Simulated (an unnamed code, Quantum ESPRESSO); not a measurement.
# Calculated records

```json
{"subject": "Complex bands of CaF2, fluorite type, lattice constant set to 5.554 Å", "lattice_ang": [[3.9273, 0.0, 0.0], [0.0, 3.9273, 0.0], [0.0, 0.0, 5.554]], "atoms": [["Ca", 0.0, 0.0, 0.0], ["F", 0.5, 0.0, 0.25], ["F", 0.0, 0.5, 0.25], ["Ca", 0.5, 0.5, 0.5], ["F", 0.5, 0.0, 0.75], ["F", 0.0, 0.5, 0.75]], "method": "plane-wave DFT, PBEsol, GBRV ultrasoft pseudopotentials (and 2 further levels or steps)", "program": "Quantum ESPRESSO 7.5 and the unnamed code", "settings_of_one_run": "cutoff 40 Ry, fixed occupations, nbnd 28, SCF threshold 1.00e-9 Ry, gbrv-pbesol-1.5 potentials, 6×6×6 k-mesh", "notes": "A semilocal gap is too small, often by a third to a half and by more in narrow-gap crystals, so real barriers decay faster.", "results": {"gap_on_the_scf_mesh": "6.82 eV", "smallest_kappa_at_mid_gap_among_the_four_k_points_at_the_zone_centre": "0.505 Å⁻¹", "peak_of_the_smallest_kappa_in_the_stop_band_at_the_zone_centre": "0.506 Å⁻¹", "peak_of_the_smallest_kappa_in_the_stop_band_at_1_over_2_0": "0.698 Å⁻¹", "peak_of_the_smallest_kappa_in_the_stop_band_at_1_over_2_1_over_2": "0.854 Å⁻¹", "peak_of_the_smallest_kappa_in_the_stop_band_at_1_over_4_0": "0.595 Å⁻¹", "energy_of_the_peak_at_the_zone_centre_over_the_highest_filled_level": "3.08 eV", "peak_at_the_zone_centre_by_dft": "0.507 Å⁻¹"}}
```

Measured cost of this study's runs, whether or not they are used above (PBEsol, CaF2, 6 atoms), on shared hosts:

| program | run | k-mesh | cutoff | hardware | runs | wall time |
| --- | --- | --- | --- | --- | --- | --- |
| unnamed code | SCF and transmission | 6×6×6 | 420 eV | 2 threads of Arm Neoverse V2 | 1 | 26 s |

Each time is that of one step. Some steps read the files of earlier runs, which need not all be listed here.

[Logs are printed without paths, hosts, clocks, repeated set-up lines and the standing remarks that a program may print on its own settings, such as how far it seeks lower states.]

[Hosts, paths, dates, database ids (printed as entryN), source tags and the programs' standing remarks are cut or masked in the printed files.]

[Maps of the electrostatic potential energy from the unnamed code leave out the sawtooth potential of an applied field or a dipole correction, so their vacuum need not be flat; planar profiles and work functions include it.]
